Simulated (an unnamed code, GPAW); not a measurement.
# H2 in line between two Sn chains: relaxation, then transmission at several levels

Aim: the conductance of H2 in line between two Sn chains after relaxation, and whether geometry, basis or functional moves it most.

Main program and level: GPAW 26.7.0 and the unnamed code; unnamed-code plane waves; relaxation of the junction with the lead ends held; PAW set soft_1, in the first sound run; inputs show where later runs differ.

### 1. The starting structure

The cell holds 14 atoms: 12 Sn and 2 H. Its edges and angles: a = 9.000 Å, b = 9.000 Å, c = 34.327 Å, α = 90.0°, β = 90.0°, γ = 90.0°. Regions: left lead, 6 atoms (6 Sn); channel, 2 atoms (2 H); right lead, 6 atoms (6 Sn). Vacuum lies along a and b. The structure is stacked along c, and the current runs across the ab planes.

### 2. Relaxing the atoms

Transmission follows bond lengths closely, so the atoms between the held lead ends are relaxed first, from a slightly shaken start that lets symmetry break.

Input file input.yaml:

```yaml
crystal:
  lattice:
    - [9.0, 0.0, 0.0]
    - [0.0, 9.0, 0.0]
    - [0.0, 0.0, 34.3268]
  atoms:
    - { symbol: Sn, position: [0.5, 0.5, 0.040056166] }
    - { symbol: Sn, position: [0.5, 0.5, 0.1201684981] }
    - { symbol: Sn, position: [0.5, 0.5, 0.2002808301] }
    - { symbol: Sn, position: [0.5, 0.5, 0.2803931622] }
    - { symbol: Sn, position: [0.5023183992, 0.4967350861, 0.3591303381] }
    - { symbol: Sn, position: [0.4902500981, 0.4988225595, 0.4417081753] }
    - { symbol: H, position: [0.5001102421, 0.5017061468, 0.488513265] }
    - { symbol: H, position: [0.4970595138, 0.5088409557, 0.5116146204] }
    - { symbol: Sn, position: [0.5012451769, 0.5091319361, 0.5592823225] }
    - { symbol: Sn, position: [0.5003809817, 0.4982937349, 0.6397868661] }
    - { symbol: Sn, position: [0.5, 0.5, 0.7196068378] }
    - { symbol: Sn, position: [0.5, 0.5, 0.7997191699] }
    - { symbol: Sn, position: [0.5, 0.5, 0.8798315019] }
    - { symbol: Sn, position: [0.5, 0.5, 0.959943834] }
kpoints:
  mp_grid: { grid: [1, 1, 3] }
hamiltonian:
  xc: pbe
  pseudopotentials: { kind: paw, paw: { folder: soft_1 } }
scf:
  occupations: { method: fermi_dirac, width: 0.1 }
relax:
  f_tol: 0.03
  max_steps: 80
  constraints: [{ sites: [0, 1, 2, 3, 10, 11, 12, 13] }]
```

Launch:

```console
> dft run input.yaml --threads 4 --pin off --max-ram 8192MiB --backend cpu --events-out ev --progress --plain --runs-dir out
```

Numbers of over 12 decimals in the logs are rounded to 6 here.

What it wrote:

```text
Engine: dft, aarch64-unknown-linux-gnu
Pseudopotentials: kind: paw
Pseudopotential: Sn, paw, valence charge 14, recommended cutoff 420 eV (normal), soft_1/Sn.paw
Pseudopotential: H, paw, valence charge 1, recommended cutoff 420 eV (normal), soft_1/H.paw
Functional definition: PBE
  parameter kappa = 0.804
  parameter beta = 0.066725
  exchange = pbe_x(kappa = kappa, mu = beta*pi^2/3)
  correlation = pbe_c(beta = beta)
Crystal: 14 atoms, lattice volume = 2780.471 Å³
Basis set: ecut = 420 eV, 54311 PW (Γ), exchange–correlation on 128×128×480 points (8 copies of the dense FFT grid, shifted against one another)
Bands: 102, of which v1, the nominal top of the filled ones, is band 85 counted from 1 (84 counted from 0)
Symmetry: 1 space group operations
Space group: P1 (ITA 1), of the structure as read, at distance tolerance 1.4e-4 Å
k-points: 2 of 3 (time reversal used)
Non-local potential: Sn, projectors of the file, l = 0: 2, l = 1: 2, l = 2: 2, l = 3: 1
Non-local potential: H, projectors of the file, l = 0: 2, l = 1: 1
PAW form: soft (Blöchl's): semilocal exchange-correlation on the pseudo side does not see the compensation charge
PAW one-centre angular grid: Sn, 590 points (default); XC on 64 Gauss nodes
PAW one-centre angular grid: H, 110 points (default); XC on 64 Gauss nodes
Initial density: superposition of atomic densities (neutral atoms: chi_scale 0, normalization atom)
Initial wavefunctions: pseudopotential atomic-orbital guess
Functional: x = pbe(κ = 0.804, μ = 0.219515), c = pbe(β = 0.066725)
iter 1 solved again at ethr=2.98e-3 eV; its pass at ethr=3.10e-3 eV (dr2=5.07e0 eV) is discarded
SCF iter   1: F=—  HF=-72305.706494 eV  |F-HF|=—  |Δ(HF+E_count)|=         —  Δρ=1.09e-2  dr2=5.05e0  ethr=2.98e-3  ⟨swp⟩=1.0  Hψ=984  notcnv=0
preconditioner: auto → LDOS  [metal: Δε(μ)=0.097 eV  Ē_g=5.289 eV  σ=0.100 eV  W_gap=0.23  n_scr=246 (ndim 8)  ℏωp=4.9 eV  f_vac=0.694  D(μ)=16.24/eV (n_scr^D=58)  β→1.0]
SCF iter   2: F=—  HF=-72304.194470 eV  |F-HF|=—  |Δ(HF+E_count)|=    1.51e0  Δρ=3.12e-3  dr2=2.98e-1  ethr=2.97e-3  ⟨swp⟩=3.5  Hψ=296  notcnv=0
SCF iter   3: F=—  HF=-72304.288020 eV  |F-HF|=—  |Δ(HF+E_count)|=   9.36e-2  Δρ=1.36e-3  dr2=1.02e-1  ethr=1.75e-4  ⟨swp⟩=3.0  Hψ=454  notcnv=0
SCF iter   4: F=—  HF=-72304.278153 eV  |F-HF|=—  |Δ(HF+E_count)|=   9.87e-3  Δρ=5.13e-4  dr2=2.27e-2  ethr=6.03e-5  ⟨swp⟩=3.0  Hψ=401  notcnv=0
SCF iter   5: F=—  HF=-72304.275876 eV  |F-HF|=—  |Δ(HF+E_count)|=   2.28e-3  Δρ=1.71e-4  dr2=1.52e-3  ethr=1.33e-5  ⟨swp⟩=2.0  Hψ=317  notcnv=0
SCF iter   6: F=—  HF=-72304.275990 eV  |F-HF|=—  |Δ(HF+E_count)|=   1.15e-4  Δρ=6.97e-5  dr2=3.29e-4  ethr=8.95e-7  ⟨swp⟩=2.0  Hψ=375  notcnv=0
SCF iter   7: F=—  HF=-72304.275964 eV  |F-HF|=—  |Δ(HF+E_count)|=   2.59e-5  Δρ=1.78e-5  dr2=2.29e-5  ethr=1.93e-7  ⟨swp⟩=3.0  Hψ=422  notcnv=0
SCF iter   8: F=-72304.275964 eV  HF=-72304.275969 eV  |F-HF|=5.52e-6  |Δ(HF+E_count)|=   4.81e-6  Δρ=8.21e-6  dr2=6.96e-6  ethr=1.32e-8  ⟨swp⟩=4.5  Hψ=617  notcnv=0
SCF 1 converged in 8 iterations: F = -72304.275964 eV  dr2 = 6.96e-6
  greatest PAW one-centre occupation: 0.991 electrons in one spin orbital (limit 2), on the Sn atom at site 5 (counted from 0), in its partial waves of l = 2
relax step   1: F+E_penalty+E_count = -72304.27596364 eV  Δ(F+E_penalty+E_count) = +0.000e0 eV  max|allowed force component| = 5.093e0 eV/Å  Δτ_max = 0.0000 Å  (8 SCF iters, dr2 threshold 2.25e-5 eV, accepted)
Initial density: handed on by an earlier stage of this run
Initial wavefunctions: those handed on with the density
iter 1 solved again at ethr=3.55e-4 eV; its pass at ethr=3.10e-3 eV (dr2=6.04e-1 eV) is discarded
SCF iter   1: F=—  HF=-72305.482254 eV  |F-HF|=—  |Δ(HF+E_count)|=         —  Δρ=1.97e-3  dr2=6.13e-1  ethr=3.55e-4  ⟨swp⟩=1.0  Hψ=861  notcnv=0
preconditioner: auto → LDOS  [insulator: Δε(μ)=0.311 eV  Ē_g=5.164 eV  σ=0.100 eV  W_gap=0.54  n_scr=246 (ndim 8)  ℏωp=4.9 eV  f_vac=0.712  D(μ)=12.88/eV (n_scr^D=38)  ε∞_Penn≈1.9  β→1.0]
SCF iter   2: F=—  HF=-72305.437309 eV  |F-HF|=—  |Δ(HF+E_count)|=   4.49e-2  Δρ=7.93e-4  dr2=1.12e-1  ethr=3.55e-4  ⟨swp⟩=3.0  Hψ=275  notcnv=0
SCF iter   3: F=—  HF=-72305.431643 eV  |F-HF|=—  |Δ(HF+E_count)|=   5.67e-3  Δρ=3.52e-4  dr2=1.90e-2  ethr=6.60e-5  ⟨swp⟩=2.0  Hψ=271  notcnv=0
SCF iter   4: F=—  HF=-72305.430064 eV  |F-HF|=—  |Δ(HF+E_count)|=   1.58e-3  Δρ=7.29e-5  dr2=6.77e-4  ethr=1.12e-5  ⟨swp⟩=3.0  Hψ=377  notcnv=0
SCF iter   5: F=-72305.430087 eV  HF=-72305.430108 eV  |F-HF|=2.09e-5  |Δ(HF+E_count)|=   4.39e-5  Δρ=2.43e-5  dr2=4.80e-5  ethr=5.88e-8  ⟨swp⟩=4.5  Hψ=729  notcnv=0
SCF 2 converged in 5 iterations: F = -72305.430087 eV  dr2 = 4.80e-5
  greatest PAW one-centre occupation: 0.991 electrons in one spin orbital (limit 2), on the Sn atom at site 10 (counted from 0), in its partial waves of l = 2
relax step   2: F+E_penalty+E_count = -72305.43008719 eV  Δ(F+E_penalty+E_count) = -1.154e0 eV  max|allowed force component| = 1.656e0 eV/Å  Δτ_max = 0.1949 Å  (5 SCF iters, dr2 threshold 1.00e-4 eV, accepted)
iter 1 solved again at ethr=2.41e-4 eV; its pass at ethr=3.10e-3 eV (dr2=4.09e-1 eV) is discarded
SCF iter   1: F=—  HF=-72305.812210 eV  |F-HF|=—  |Δ(HF+E_count)|=         —  Δρ=1.96e-3  dr2=4.07e-1  ethr=2.41e-4  ⟨swp⟩=2.0  Hψ=692  notcnv=0
preconditioner: auto → LDOS  [metal: Δε(μ)=0.159 eV  Ē_g=5.425 eV  σ=0.100 eV  W_gap=0.35  n_scr=246 (ndim 8)  ℏωp=5.0 eV  f_vac=0.714  D(μ)=13.92/eV (n_scr^D=38)  β→1.0]
SCF iter   2: F=—  HF=-72305.782923 eV  |F-HF|=—  |Δ(HF+E_count)|=   2.93e-2  Δρ=1.01e-3  dr2=7.85e-2  ethr=2.39e-4  ⟨swp⟩=2.0  Hψ=393  notcnv=0
SCF iter   3: F=—  HF=-72305.774698 eV  |F-HF|=—  |Δ(HF+E_count)|=   8.22e-3  Δρ=5.52e-4  dr2=3.76e-2  ethr=4.62e-5  ⟨swp⟩=2.0  Hψ=408  notcnv=0
SCF iter   4: F=—  HF=-72305.771298 eV  |F-HF|=—  |Δ(HF+E_count)|=   3.40e-3  Δρ=2.35e-4  dr2=4.73e-3  ethr=2.21e-5  ⟨swp⟩=1.0  Hψ=204  notcnv=0
SCF iter   5: F=—  HF=-72305.770848 eV  |F-HF|=—  |Δ(HF+E_count)|=   4.50e-4  Δρ=6.47e-5  dr2=6.14e-4  ethr=2.78e-6  ⟨swp⟩=3.0  Hψ=360  notcnv=0
SCF iter   6: F=-72305.770836 eV  HF=-72305.770851 eV  |F-HF|=1.49e-5  |Δ(HF+E_count)|=   2.38e-6  Δρ=1.88e-5  dr2=2.70e-5  ethr=5.88e-8  ⟨swp⟩=4.0  Hψ=831  notcnv=0
SCF 3 converged in 6 iterations: F = -72305.770836 eV  dr2 = 2.70e-5
  greatest PAW one-centre occupation: 0.991 electrons in one spin orbital (limit 2), on the Sn atom at site 8 (counted from 0), in its partial waves of l = 2
relax step   3: F+E_penalty+E_count = -72305.77083591 eV  Δ(F+E_penalty+E_count) = -3.407e-1 eV  max|allowed force component| = 7.898e-1 eV/Å  Δτ_max = 0.1955 Å  (6 SCF iters, dr2 threshold 1.00e-4 eV, accepted)
[...]
relax step  10: F+E_penalty+E_count = -72307.16395038 eV  Δ(F+E_penalty+E_count) = -1.207e-1 eV  max|allowed force component| = 3.577e-1 eV/Å  Δτ_max = 0.1930 Å  (6 SCF iters, dr2 threshold 1.00e-4 eV, accepted)
relax step  11: F+E_penalty+E_count = -72307.27518718 eV  Δ(F+E_penalty+E_count) = -1.112e-1 eV  max|allowed force component| = 2.386e-1 eV/Å  Δτ_max = 0.1946 Å  (5 SCF iters, dr2 threshold 6.30e-5 eV, accepted)
relax step  12: F+E_penalty+E_count = -72307.38987202 eV  Δ(F+E_penalty+E_count) = -1.147e-1 eV  max|allowed force component| = 2.518e-1 eV/Å  Δτ_max = 0.2000 Å  (6 SCF iters, dr2 threshold 2.53e-5 eV, accepted)
relax step  13: F+E_penalty+E_count = -72307.50318241 eV  Δ(F+E_penalty+E_count) = -1.133e-1 eV  max|allowed force component| = 2.764e-1 eV/Å  Δτ_max = 0.1952 Å  (6 SCF iters, dr2 threshold 2.82e-5 eV, accepted)
relax step  14: F+E_penalty+E_count = -72307.62650986 eV  Δ(F+E_penalty+E_count) = -1.233e-1 eV  max|allowed force component| = 3.179e-1 eV/Å  Δτ_max = 0.1956 Å  (5 SCF iters, dr2 threshold 7.64e-5 eV, accepted)
relax step  15: F+E_penalty+E_count = -72307.76542569 eV  Δ(F+E_penalty+E_count) = -1.389e-1 eV  max|allowed force component| = 3.793e-1 eV/Å  Δτ_max = 0.1962 Å  (5 SCF iters, dr2 threshold 1.00e-4 eV, accepted)
relax step  16: F+E_penalty+E_count = -72307.94815669 eV  Δ(F+E_penalty+E_count) = -1.827e-1 eV  max|allowed force component| = 5.747e-1 eV/Å  Δτ_max = 0.2000 Å  (5 SCF iters, dr2 threshold 1.00e-4 eV, accepted)
relax step  17: F+E_penalty+E_count = -72308.13814755 eV  Δ(F+E_penalty+E_count) = -1.900e-1 eV  max|allowed force component| = 5.968e-1 eV/Å  Δτ_max = 0.1951 Å  (6 SCF iters, dr2 threshold 1.00e-4 eV, accepted)
relax step  18: F+E_penalty+E_count = -72308.37495146 eV  Δ(F+E_penalty+E_count) = -2.368e-1 eV  max|allowed force component| = 6.193e-1 eV/Å  Δτ_max = 0.1919 Å  (6 SCF iters, dr2 threshold 1.00e-4 eV, accepted)
relax step  19: F+E_penalty+E_count = -72308.62231190 eV  Δ(F+E_penalty+E_count) = -2.474e-1 eV  max|allowed force component| = 6.990e-1 eV/Å  Δτ_max = 0.1949 Å  (6 SCF iters, dr2 threshold 1.00e-4 eV, accepted)
relax step  20: F+E_penalty+E_count = -72308.82810839 eV  Δ(F+E_penalty+E_count) = -2.058e-1 eV  max|allowed force component| = 5.418e-1 eV/Å  Δτ_max = 0.1947 Å  (6 SCF iters, dr2 threshold 1.00e-4 eV, accepted)
relax step  21: F+E_penalty+E_count = -72308.93779097 eV  Δ(F+E_penalty+E_count) = -1.097e-1 eV  max|allowed force component| = 1.839e-1 eV/Å  Δτ_max = 0.1954 Å  (5 SCF iters, dr2 threshold 1.00e-4 eV, accepted)
relax step  22: F+E_penalty+E_count = -72308.95617165 eV  Δ(F+E_penalty+E_count) = -1.838e-2 eV  max|allowed force component| = 9.804e-2 eV/Å  Δτ_max = 0.2000 Å  (7 SCF iters, dr2 threshold 3.90e-6 eV, accepted)
relax step  23: F+E_penalty+E_count = -72308.96188277 eV  Δ(F+E_penalty+E_count) = -5.711e-3 eV  max|allowed force component| = 6.897e-2 eV/Å  Δτ_max = 0.1286 Å  (7 SCF iters, dr2 threshold 1.11e-6 eV, accepted)
relax step  24: F+E_penalty+E_count = -72308.96420222 eV  Δ(F+E_penalty+E_count) = -2.319e-3 eV  max|allowed force component| = 2.755e-2 eV/Å  Δτ_max = 0.2000 Å  (7 SCF iters, dr2 threshold 1.35e-6 eV, accepted)
relax step  25: F+E_penalty+E_count = -72308.96420223 eV  Δ(F+E_penalty+E_count) = -3.682e-9 eV  max|allowed force component| = 2.751e-2 eV/Å  Δτ_max = 0.0000 Å  (2 SCF iters, accepted)
relax step  26: F+E_penalty+E_count = -72308.96871241 eV  Δ(F+E_penalty+E_count) = -4.510e-3 eV  max|allowed force component| = 4.248e-2 eV/Å  Δτ_max = 0.0938 Å  (7 SCF iters, accepted)
relax step  27: F+E_penalty+E_count = -72308.97193947 eV  Δ(F+E_penalty+E_count) = -3.227e-3 eV  max|allowed force component| = 6.311e-2 eV/Å  Δτ_max = 0.1489 Å  (6 SCF iters, dr2 threshold 1.80e-6 eV, accepted)
relax step  28: F+E_penalty+E_count = -72308.97346279 eV  Δ(F+E_penalty+E_count) = -1.523e-3 eV  max|allowed force component| = 4.371e-2 eV/Å  Δτ_max = 0.0903 Å  (6 SCF iters, dr2 threshold 3.98e-6 eV, accepted)
relax step  29: F+E_penalty+E_count = -72308.97414300 eV  Δ(F+E_penalty+E_count) = -6.802e-4 eV  max|allowed force component| = 7.338e-3 eV/Å  Δτ_max = 0.0582 Å  (6 SCF iters, dr2 threshold 9.16e-7 eV, accepted)
iter 1 solved again at ethr=9.91e-11 eV; its pass at ethr=3.10e-3 eV (dr2=1.69e-7 eV) is discarded
SCF iter   1: F=—  HF=-72308.974127 eV  |F-HF|=—  |Δ(HF+E_count)|=         —  Δρ=2.10e-6  dr2=1.68e-7  ethr=9.91e-11  ⟨swp⟩=1.0  Hψ=488  notcnv=0
preconditioner: auto → LDOS  [insulator: Δε(μ)=0.409 eV  Ē_g=5.452 eV  σ=0.100 eV  W_gap=0.77  n_scr=246 (ndim 8)  ℏωp=5.0 eV  f_vac=0.708  D(μ)=11.15/eV (n_scr^D=28)  ε∞_Penn≈1.8  β→1.0]
SCF iter   2: F=—  HF=-72308.974143 eV  |F-HF|=—  |Δ(HF+E_count)|=   1.61e-5  Δρ=1.77e-6  dr2=1.48e-7  ethr=9.91e-11  ⟨swp⟩=3.0  Hψ=410  notcnv=0
SCF iter   3: F=-72308.974143 eV  HF=-72308.974143 eV  |F-HF|=2.85e-9  |Δ(HF+E_count)|=   3.28e-8  Δρ=3.78e-7  dr2=6.05e-9  ethr=5.88e-11  ⟨swp⟩=4.0  Hψ=926  notcnv=0
SCF 30 converged in 3 iterations: F = -72308.974143 eV  dr2 = 6.05e-9
relax step  30: F+E_penalty+E_count = -72308.97414308 eV  Δ(F+E_penalty+E_count) = -7.142e-8 eV  max|allowed force component| = 7.323e-3 eV/Å  Δτ_max = 0.0000 Å  (3 SCF iters, accepted)
SCF converged after 3 iterations
Free energy (F): -72308.974143 eV
Harris-Foulkes:  -72308.974143 eV  (|F-HF|=2.85e-9)
Internal energy: -72308.561192 eV  (E = F + TS)
E sigma→0 (E₀):  -72308.767668 eV
Entropy (-TS):   -0.412951 eV (-29.496 meV/atom)
Fermi energy:    -2.660679 eV
--- Per-component energies (eV) ---
  E_band       = -3183.389034
  E_kinetic    = 2015.575540
  E_local      = -38520.843877  (includes V_loc(G=0)·N_el)
  E_nonlocal   = 1739.402083
  E_hartree    = 18203.717164
  E_xc         = -1506.488951
  E_vxc        = -954.401576  (∫ρ·V_xc dr)
  E_paw        = -52424.816367  (= ΣΔE_a)
  E_vpaw       = -3870.556569  (= ΣTr[D̂ρ^β])
  E_aug_tail   = 0.001518  (compensation charges beyond the density's cutoff)
  E_ewald      = -1815.108303
  E_smearing   = -0.412951  (= −TS)
  E_closure    = 0.000000  (closes the sum)
  Σ components = -72308.974143   (vs F -72308.974143, Δ=0.00e0)
--- Forces (eV/Å), atoms counted from 1 ---
  atom   1  Sn     0.00161899     0.00058277     0.22744660
  atom   2  Sn    -0.00157396    -0.00515494     0.03509357
  atom   3  Sn    -0.00048735     0.00746462    -0.02264939
  atom   4  Sn    -0.00002221    -0.00176387     0.00657385
  atom   5  Sn    -0.00252665    -0.00132144    -0.00097090
  atom   6  Sn     0.00318885     0.00010603    -0.00238439
  atom   7  H      0.00045412     0.00049081     0.00021716
  atom   8  H     -0.00058369    -0.00030436    -0.00318488
  atom   9  Sn    -0.00000824    -0.00220998     0.00047190
  atom  10  Sn     0.00198055     0.00732259     0.00478154
  atom  11  Sn     0.00138685    -0.00500016    -0.00629090
  atom  12  Sn    -0.00896348     0.00041193     0.02381927
  atom  13  Sn     0.00631361     0.00066634    -0.03490041
  atom  14  Sn    -0.00078202    -0.00130078    -0.22801755
  max |Σ_I F_I| component: 1.04e-5 eV/Å
--- Relaxed structure (30 steps of the walk, 30 accepted, 0 SCFs on fresh bases) ---
  F+E_penalty+E_count = -72308.97414308 eV   max|allowed force component| = 7.323e-3 eV/Å
  atoms:
    - { symbol: Sn, position: [0.5, 0.5, 0.040056] }
    - { symbol: Sn, position: [0.5, 0.5, 0.120168] }
    - { symbol: Sn, position: [0.5, 0.5, 0.2002808301] }
    - { symbol: Sn, position: [0.5, 0.5, 0.2803931622] }
    - { symbol: Sn, position: [0.668684, 0.509385, 0.348786] }
    - { symbol: Sn, position: [0.331928, 0.508958, 0.348855] }
    - { symbol: H, position: [0.495924, 0.484217, 0.482680] }
    - { symbol: H, position: [0.527929, 0.511013, 0.501626] }
    - { symbol: Sn, position: [0.487440, 0.665063, 0.650757] }
    - { symbol: Sn, position: [0.487043, 0.328266, 0.651708] }
    - { symbol: Sn, position: [0.5, 0.5, 0.7196068378] }
    - { symbol: Sn, position: [0.5, 0.5, 0.7997191699] }
    - { symbol: Sn, position: [0.5, 0.5, 0.8798315019] }
    - { symbol: Sn, position: [0.5, 0.5, 0.959943834] }
```

The job ended after 4.5 min (4 threads of Arm Neoverse V2, shared host; peak memory 2.7 GiB).

Step by step (22 of 30):

```csv
step,energy less that of the first step (eV),largest force component (eV/Å)
1,0.0000,5.0931
2,-1.1541,1.6565
4,-1.6892,0.7036
5,-1.9525,0.5919
7,-2.5172,0.2699
8,-2.6552,0.3970
9,-2.7673,0.5097
11,-2.9992,0.2386
12,-3.1139,0.2518
13,-3.2272,0.2764
15,-3.4895,0.3793
16,-3.6722,0.5747
18,-4.0990,0.6193
19,-4.3463,0.6990
20,-4.5521,0.5418
22,-4.6802,0.0980
23,-4.6859,0.0690
24,-4.6882,0.0276
26,-4.6927,0.0425
27,-4.6960,0.0631
29,-4.6982,0.0073
30,-4.6982,0.0073
```

The atoms that moved most (Å):

| atom | dx | dy | dz | length |
| --- | --- | --- | --- | --- |
| Sn6 | -1.425 | 0.091 | -3.187 | 3.493 |
| Sn9 | -0.124 | 1.403 | 3.140 | 3.442 |
| Sn10 | -0.120 | -1.530 | 0.409 | 1.589 |
| Sn5 | 1.497 | 0.114 | -0.355 | 1.543 |
| H8 | 0.278 | 0.020 | -0.343 | 0.442 |
| H7 | -0.038 | -0.157 | -0.200 | 0.257 |

This step gave:

```
free energy         : -72308.9741 eV
smearing term TS    : 0.4130 eV
symmetry operations : 1
```

The relaxation lowered the energy of the cell by 4.70 eV.

[end of part 1 of 4]

[Logs are printed without paths, hosts, clocks, repeated set-up lines and the standing remarks that a program may print on its own settings, such as how far it seeks lower states.]

[Hosts, paths, dates, database ids (printed as entryN), source tags and the programs' standing remarks are cut or masked in the printed files.]
